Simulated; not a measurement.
## From PBE to G0W0: SnSeS (1T monolayer (Janus))

Wanted: the fundamental gap of SnSeS (1T monolayer (Janus)) with a many-body correction, and what it costs.

Program: an electronic-structure code. Level of theory: PBE, then G0W0 on it, plane waves, PAW. Results are calculated unless marked as measured.

Most raw output is cut from this account.

## (1) Starting point

The cell holds 3 atoms: 1 Sn, 1 S and 1 Se. Cell: a = 3.739 Å, b = 3.739 Å, c = 33.300 Å, α = 90.0°, β = 90.0°, γ = 120.0°. Vacuum lies along c.

The start is a generated structure, not a measured one. The Coulomb interaction is cut off across the vacuum.

## (2) Relaxation

A relaxation at this level of theory: leftover forces would pass straight into the levels.

This step: DFT, PBE, plane waves, PAW; PAW set soft_1.

input.yaml reads:

```yaml
crystal:
  lattice:
    - [3.73855967, 0.0, 0.0]
    - [-1.869279835, 3.2376876478, 0.0]
    - [0.0, 0.0, 33.3]
  atoms:
    - { symbol: Sn, position: [0.0, 0.0, 0.5] }
    - { symbol: S, position: [0.3333333333, 0.6666666667, 0.5456191881] }
    - { symbol: Se, position: [0.6666666667, 0.3333333333, 0.4543808119] }
  periodic: [true, true, false]
kpoints:
  mp_grid: { grid: [6, 6, 1] }
hamiltonian:
  xc: pbe
  pseudopotentials: { kind: paw, paw: { folder: soft_1 } }
scf:
  occupations: { method: fermi_dirac, width: 0.02 }
relax:
  f_tol: 0.01
  max_steps: 100
  cell: {}
```

Started as:

```sh
dft run input.yaml --threads 8 --pin off --max-ram 17510MiB --backend cpu --events-out ev --progress --plain --runs-dir out
```

Elapsed: 6.9 s, on 8 threads of Arm Neoverse V1, shared host; peak memory 0.77 GiB.

The steps of the relaxation:

```tsv
step	energy less that of the first step (eV)	largest force component (eV/Å)	volume (Å³)
1	0.0000	1.4209	403.07
2	0.0655	1.8328	410.57
3	-0.0755	0.2313	414.69
4	-0.0772	0.0320	413.12
5	-0.0773	0.0014	413.88
6*	-0.0774	0.0015	413.88
```

Relaxation steps marked * repeat the geometry before them on a plane-wave basis chosen anew for their cell, so energy and pressure can jump there. Relaxation step 2 was tried and not accepted.

Forces are held to the 6 operations that the run works with; a distortion that breaks them can't arise in this run.

```tsv
cell as run	before	after	change
a (Å)	3.739	3.788	+1.3 %
b (Å)	3.739	3.788	+1.3 %
```

The atoms that moved most (Å, along periodic axes as changes of fractional coordinates times the final cell, across vacuum about the mean position):

```tsv
atom	dx	dy	dz	length
Sn1	0.000	0.000	0.052	0.052
Se3	0.000	0.000	-0.042	0.042
S2	0.000	0.000	-0.010	0.010
```

The relaxed structure:

```cif
data_structure
_symmetry_space_group_name_H-M 'P 1'
_symmetry_Int_Tables_number 1
_cell_length_a 3.7883
_cell_length_b 3.7883
_cell_length_c 33.3000
_cell_angle_alpha 90.000
_cell_angle_beta 90.000
_cell_angle_gamma 120.000
_cell_volume 413.88
loop_
_atom_site_label
_atom_site_type_symbol
_atom_site_fract_x
_atom_site_fract_y
_atom_site_fract_z
_atom_site_occupancy
Sn1 Sn 0.00000 0.00000 0.50157 1
S2 S 0.33333 0.66667 0.54530 1
Se3 Se 0.66667 0.33333 0.45313 1
```

## (3) The PBE band structure

The cheap functional maps the bands first; the places of the edges decide which points the dearer methods must see.

The cell differs from the one that the last finished run ended in (c 33.300 → 29.300 Å).

input.yaml reads:

```yaml
crystal:
  lattice:
    - [3.7883324457, 0.0, 0.0]
    - [-1.8941662229, 3.280792136, 0.0]
    - [0.0, 0.0, 29.3]
  atoms:
    - { symbol: Sn, position: [0.0, 0.0, 0.5026720531] }
    - { symbol: S, position: [0.3333333333, 0.6666666667, 0.5523797942] }
    - { symbol: Se, position: [0.6666666667, 0.3333333333, 0.4476202058] }
  periodic: [true, true, false]
kpoints:
  mp_grid: { grid: [6, 6, 1] }
  band_path:
    path:
      - [0, 0, 0]
      - [0.5, 0, 0]
      - [0.3333333333333, 0.3333333333333, 0]
      - [0, 0, 0]
    npoints: 10
hamiltonian:
  xc: pbe
  pseudopotentials: { kind: paw, paw: { folder: soft_1 } }
scf:
  occupations: { method: fermi_dirac, width: 0.02 }
  n_extra_bands: 5
output:
  eigenvalues: true
  forces: true
  stress: true
  write_density: true
  write_potential: true
  elf: true
  volumetric_format: npy
```

The job ended after 3 s (8 threads; peak memory 0.79 GiB; 21 s of CPU time).

Numbers from this step:

| Quantity | Value |
| --- | --- |
| filled bands | 18 |
| gap | 0.9725 eV |
| valence top at | Γ |
| conduction bottom at | M |
| least direct gap | 1.365 eV |
| cell height | 29.30 Å |
| thickness between outer atoms | 3.069 Å |
| ionisation potential (top face) | 6.422 eV |
| electron affinity (top face) | 5.449 eV |

The gap is indirect, with the least direct gap 0.39 eV higher.

The electronic bands at the labelled points (eV, zero at the top of the highest nominally filled band):

```tsv
point	band 15	band 16	band 17	band 18	band 19	band 20	band 21	band 22
Γ	-0.89	-0.89	0.00	0.00	1.65	3.27	4.80	4.80
halfway	-1.86	-1.77	-0.81	-0.16	1.97	4.26	5.65	5.72
M	-2.38	-2.22	-0.71	-0.39	0.97	4.26	5.72	5.93
halfway	-3.15	-2.48	-0.89	-0.67	1.71	5.26	5.55	5.98
K	-3.52	-3.23	-0.91	-0.77	2.03	5.49	5.61	6.72
halfway	-2.81	-1.50	-0.95	-0.49	2.26	4.91	5.22	5.81
Γ	-0.89	-0.89	0.00	0.00	1.65	3.27	4.80	4.80
```

ELF in the ca plane at fractional y = 0.000, with atoms of Sn within 0.2 Å of it. It is the smooth field of the valence electrons, not physical close to the nuclei.

Ten even steps from '0' (0.00) to '9' (0.74), each cell a mean:
```
00000000000000012320002321000000000000000000
00000000000001124432223332100000000000000000
00000000000124667643334666431000000000000000
00000000001357999863236899864100000000000000
00000000001479999863126899985210000000000000
00000000001368999863236899975200000000000000
00000000000246788753335787652100000000000000
00000000000012345543333443210000000000000000
00000000000000012331013321000000000000000000
00000000000000002320002320000000000000000000
```
Columns run along c (16.0 Å, from fractional 0.25 to 0.80 of the cell), rows up along a (3.8 Å). Atoms in or near the plane, at fractional coordinates: Sn at (0.50, 0.00).

Valence density in the ca plane at fractional y = 0.000, with atoms of Sn within 0.2 Å of it. It is the smooth field of the valence electrons, not physical close to the nuclei.

Ten steps, logarithmic in the rise over the least value, from '0' (0 e/Å³) to '9' (11 e/Å³), each cell a mean:
```
00000000000000001258985210000000000000000000
00000000000000011235663211000000000000000000
00000000000000112223332221100000000000000000
00000000000001122222122222100000000000000000
00000000000001223221112222110000000000000000
00000000000001222221112222100000000000000000
00000000000001122222222221100000000000000000
00000000000000111234543211000000000000000000
00000000000000011247875210000000000000000000
00000000000000001269996310000000000000000000
```
Columns run along c (16.0 Å, from fractional 0.25 to 0.80 of the cell), rows up along a (3.8 Å). Atoms in or near the plane, at fractional coordinates: Sn at (0.50, 0.00).

## (4) G0W0 on the 6×6×1 mesh

G0W0 replaces the xc potential by the self-energy, built once from these orbitals. Only a window of levels is corrected, while the sums run over the empty bands that the input names. This step takes PAW set soft_1 files.

This step: G0W0 on PBE, plane waves, PAW; PAW set soft_1.

input.yaml, the sections that differ from step 3:

```yaml
kpoints:
  mp_grid: { grid: [6, 6, 1] }
scf:
  occupations: { method: fixed }
  convergence: { dr2_threshold: 1.0e-10 }
gw:
  n_empty_bands: 706
  ecut_chi: 90.0
  qp_bands: [v2, c2]
  qp_kpoints: band_edges
  screening: { model: contour_deformation }
# crystal, hamiltonian: as in step 3
# output: removed
```

It took 9.2 min on 8 threads; peak memory 14 GiB.

Numbers from this step:

```yaml
bands_summed: 724
plane_waves_in_the_screening_matrix: 651
q_points_in_the_mesh: 36
g0w0_gap_on_the_mesh: 2.074 eV
k_of_the_valence_top: 0, 0, 0
k_of_the_conduction_bottom: 0, -0.5, 0
starting_gap_on_the_mesh: 0.9725 eV
z_at_the_valence_top: 0.7188
z_at_the_conduction_bottom: 0.7454
least_direct_g0w0_gap_on_the_computed_points: 2.466 eV
```

The gap on the mesh goes from 0.97 eV to 2.07 eV, a correction of +1.10 eV. Between the two edge states, bare exchange in place of the xc potential would open the gap by 5.40 eV, and correlation takes back 4.30 eV.

Limits: finite bands, cutoff and mesh; coarse mesh for a sheet; no spin-orbit coupling. v1 is the top filled band, c1 the lowest empty one. Levels before and after the correction, in eV, zero at the valence-band top of each column:

```tsv
	conduction bottom	valence top
Kohn-Sham	0.97	0.00
G0W0	2.07	0.00
```

```tsv
	level	occupation	energy (eV)
Kohn-Sham	Γ v2-v1	2	0.000
Kohn-Sham	Γ c1	0	1.654
Kohn-Sham	Γ c2	0	3.272
Kohn-Sham	(0 -0.5 0) v2	2	-0.710
Kohn-Sham	(0 -0.5 0) v1	2	-0.393
Kohn-Sham	(0 -0.5 0) c1	0	0.973
Kohn-Sham	(0 -0.5 0) c2	0	4.256
G0W0	Γ v2-v1	2	0.000
G0W0	Γ c1	0	2.780
G0W0	Γ c2	0	4.360
G0W0	(0 -0.5 0) v2	2	-0.780
G0W0	(0 -0.5 0) v1	2	-0.392
G0W0	(0 -0.5 0) c1	0	2.074
G0W0	(0 -0.5 0) c2	0	5.352
```

The parts of the quasiparticle energy at the two band edges (eV; QP = start + Σx + Σc − Vxc):

```tsv
run	edge	start	Σx	Σc	Vxc	Z	QP
G0W0	valence top	-6.25	-17.53	1.46	-15.46	0.72	-6.86
G0W0	conduction bottom	-5.28	-10.63	-2.84	-13.96	0.75	-4.79
```

## (5) Spin-orbit coupling

The many-body steps leave out spin-orbit coupling, so its effect is taken from a two-component run, with twice the bands.

This step: DFT, PBE with spin-orbit coupling, plane waves, PAW; PAW set soft_1.

input.yaml reads:

```yaml
crystal:
  lattice:
    - [3.7883324457, 0.0, 0.0]
    - [-1.8941662229, 3.280792136, 0.0]
    - [0.0, 0.0, 29.3]
  atoms:
    - { symbol: Sn, position: [0.0, 0.0, 0.5026720531] }
    - { symbol: S, position: [0.3333333333, 0.6666666667, 0.5523797942] }
    - { symbol: Se, position: [0.6666666667, 0.3333333333, 0.4476202058] }
  periodic: [true, true, false]
kpoints:
  mp_grid: { grid: [9, 9, 1] }
  band_path:
    path:
      - [0, 0, 0]
      - [0.5, 0, 0]
      - [0.3333333333333, 0.3333333333333, 0]
      - [0, 0, 0]
    npoints: 10
hamiltonian:
  xc: pbe
  pseudopotentials: { kind: paw_fr, paw: { folder: soft_1 } }
scf:
  occupations: { method: fermi_dirac, width: 0.02 }
  n_extra_bands: 10
magnetization:
  noncollinear: true
  spin_orbit: true
output:
  eigenvalues: true
  forces: true
  stress: true
  write_density: true
  write_potential: true
  elf: true
  volumetric_format: npy
```

Run time: 27 s. Hardware: 8 threads; peak memory 2.4 GiB.

Numbers from this step:

- filled bands: 36
- gap: 0.8445 eV
- valence top at: Γ
- conduction bottom at: M
- least direct gap: 1.357 eV
- cell height: 29.30 Å
- thickness between outer atoms: 3.069 Å
- ionisation potential (top face): 6.290 eV
- electron affinity (top face): 5.446 eV

The gap stands −0.13 eV against PBE.

With spin-orbit coupling the PBE gap goes from 0.973 eV to 0.844 eV, a change of −0.128 eV, read at the same corners and edge points and on the mesh. Added to the G0W0 gap, 2.074 eV, it gives 1.946 eV.

## (6) What came out

```
PBE gap                    : 0.97 eV, indirect
G0W0 gap on the mesh       : 2.07 eV, from k = Γ to k = (0.000, -0.500, 0.000)
with the spin-orbit change : 1.95 eV
GW settings                : 6×6×1 mesh, 706 empty bands, screening to 90 eV, PAW set soft_1 files
known limits               : not at the basis limit; coarse mesh for a sheet
```

**Reading.** The correction moves the gap on the mesh from 0.97 eV to 2.07 eV (+1.10 eV): the valence edge shifts by −0.61 eV and the conduction edge by +0.49 eV on the run's own scale; in a sheet such absolute shifts are far from their band limit. Z is 0.72 and 0.75 at the edges, as usual for well-defined quasiparticles. The GW step took 9.2 min, about 186 times the 3 s of the PBE step. The run is at finite bands, cutoff and mesh; with a second rung (346 bands and 54 eV gave 2.03 eV, 724 bands and 90 eV 2.07 eV), a line in one over the bands estimates the limit at 2.11 eV on this mesh. The mesh in the plane is coarse for a sheet; gap and any exciton binding can still move on denser ones.

[Paths, hosts, dates, memory and timing lines, banners, echoed tables and standing remarks are left out of the program output.]

[Logs are printed without paths, hosts, clocks, repeated set-up lines and the standing remarks that a program may print on its own settings, such as how far it seeks lower states.]

[Runs of the session that timed out or met a known fault of the program may be left out.]

[Cells called generated may have been cut or substituted from an entry of the Crystallography Open Database or the Materials Project.]

[Hosts, paths, dates, database ids (printed as entryN), source tags and the programs' standing remarks are cut or masked in the printed files.]
